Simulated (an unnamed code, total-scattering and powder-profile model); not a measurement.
## What does this PDF say?

The sample is crystalline Fe2CuP2. G(r) = 4πr[ρ(r) − ρ₀] is calculated in real space: each pair gives a Gaussian of variance (Ui + Uj)(1 − δ₂/r² + Qbroad²r²) and weight bi bj/⟨b⟩², damped by exp(−(Qdamp r)²/2) and cut at Qmax. Settings: X-ray weights (bi = Z), Uiso Cu 0.0093, Fe 0.0109, P 0.0095 Å², Qmax 30 Å⁻¹, Qdamp 0.06 Å⁻¹, Qbroad 0.01 Å⁻¹, δ₂ 2.5 Å², r up to 12.0 Å.

r (Å), G (Å⁻²) and a bar:
```
     0.90      -0.93 ##########
     1.10      -1.13 #########
     1.20      -1.25 #########
     1.40      -1.46 ########
     1.50      -1.55 ########
     1.70      -1.75 #######
     1.80      -1.86 #######
     2.00      -1.64 #######
     2.20       3.29 #######################
     2.30       2.29 ####################
     2.50       2.40 ####################
     2.60       5.35 ##############################
     2.80       0.01 #############
     3.00      -2.34 #####
     3.10      -2.68 ####
     3.30      -2.16 ######
     3.40      -0.98 #########
     3.60      -0.21 ############
     3.70       1.06 ################
     3.90       2.88 ######################
     4.10      -0.59 ###########
     4.20      -0.52 ###########
     4.40       2.46 #####################
     4.50       1.50 #################
     4.70      -1.55 ########
     4.80      -2.65 ####
     5.00      -3.86 
     5.20      -0.74 ##########
     5.30       1.42 #################
     5.50       0.17 #############
     5.60      -0.76 ##########
     5.80       4.14 ##########################
     6.00       2.64 #####################
     6.10      -0.66 ##########
     6.30      -1.27 ########
     6.40      -0.45 ###########
     6.60       0.15 #############
     6.70      -0.22 ############
     6.90      -0.72 ##########
     7.10      -2.81 ###
     7.20      -3.78 
     7.40      -0.48 ###########
     7.50       1.33 #################
     7.70       2.85 ######################
     7.90       4.27 ##########################
     8.00       1.46 #################
     8.20      -2.49 ####
     8.30      -0.95 #########
     8.50       0.15 #############
     8.60      -0.64 ##########
     8.80      -0.46 ###########
     9.00      -2.30 #####
     9.10      -3.08 ###
     9.30      -1.30 ########
     9.40       2.27 ####################
     9.60       4.80 ############################
     9.70       2.17 ####################
     9.90       1.07 ################
    10.10      -0.15 ############
    10.20      -1.53 ########
    10.40      -3.56 #
    10.50      -3.32 ##
    10.70      -0.75 ##########
    10.90       3.91 #########################
    11.00       3.16 #######################
    11.20      -1.07 #########
    11.30      -1.25 #########
    11.50       0.89 ###############
    11.60       1.29 #################
    11.80       0.53 ##############
```

Q: Which pairs make the first peaks, at what distances and how many?

| maximum (Å) | G (Å⁻²) | heaviest pairs near it |
| --- | --- | --- |
| 2.23 | 3.5 | Fe–P 2.229 Å, 4 per Fe on average; Cu–P 2.224 Å, 2 per Cu on average |
| 2.62 | 5.5 | Fe–Fe 2.578 to 2.644 Å, 8 per Fe on average; Cu–Cu 2.644 Å, 4 per Cu on average; P–P 2.644 Å, 4 per P on average |
| 3.87 | 3.0 | Cu–Fe 3.912 Å, 8 per Cu on average; Fe–P 3.989 Å, 4 per Fe on average |

Weights bi bj/⟨b⟩² an atom pair: Cu–Cu 1.71, Cu–Fe 1.53, Cu–P 0.88, Fe–Fe 1.37, Fe–P 0.79, P–P 0.46.

Further pairs under 3.3 Å, not among the heaviest above: Fe–P 2.986 Å, 1 per Fe.

Some elements scatter nearly alike (Cu and Fe), so their split among the neighbours comes from the model, not from G(r).

Below the shortest distance G follows −4πρ₀r with ρ₀ = 0.0827 Å⁻³, a slope of -1.039 Å⁻³. The cut at Qmax adds ripples of period 2π/Qmax = 0.21 Å.

The structure:

Space group I4/mmm (no. 139), a = 2.6445 Å, c = 17.2915 Å.

```csv
site,atom,x,y,z
2a,Cu,0,0,0
4e,Fe,0,0,0.3013
4e,P,1/2,1/2,0.3714
```

A made-up structure: cell and coordinates come from a PBEsol relaxation of a made-up starting structure.

Measured cost: 5.7 min on 4 threads of Arm Neoverse V2, shared host (unnamed code, cell relaxation, PBEsol, spin-polarised, Fe2CuP2, 5 atoms, k-mesh 12×12×12, cutoff 420 eV).

[Logs are printed without paths, hosts, clocks, repeated set-up lines and the standing remarks that a program may print on its own settings, such as how far it seeks lower states.]

[A formula made up here can match a known compound.]
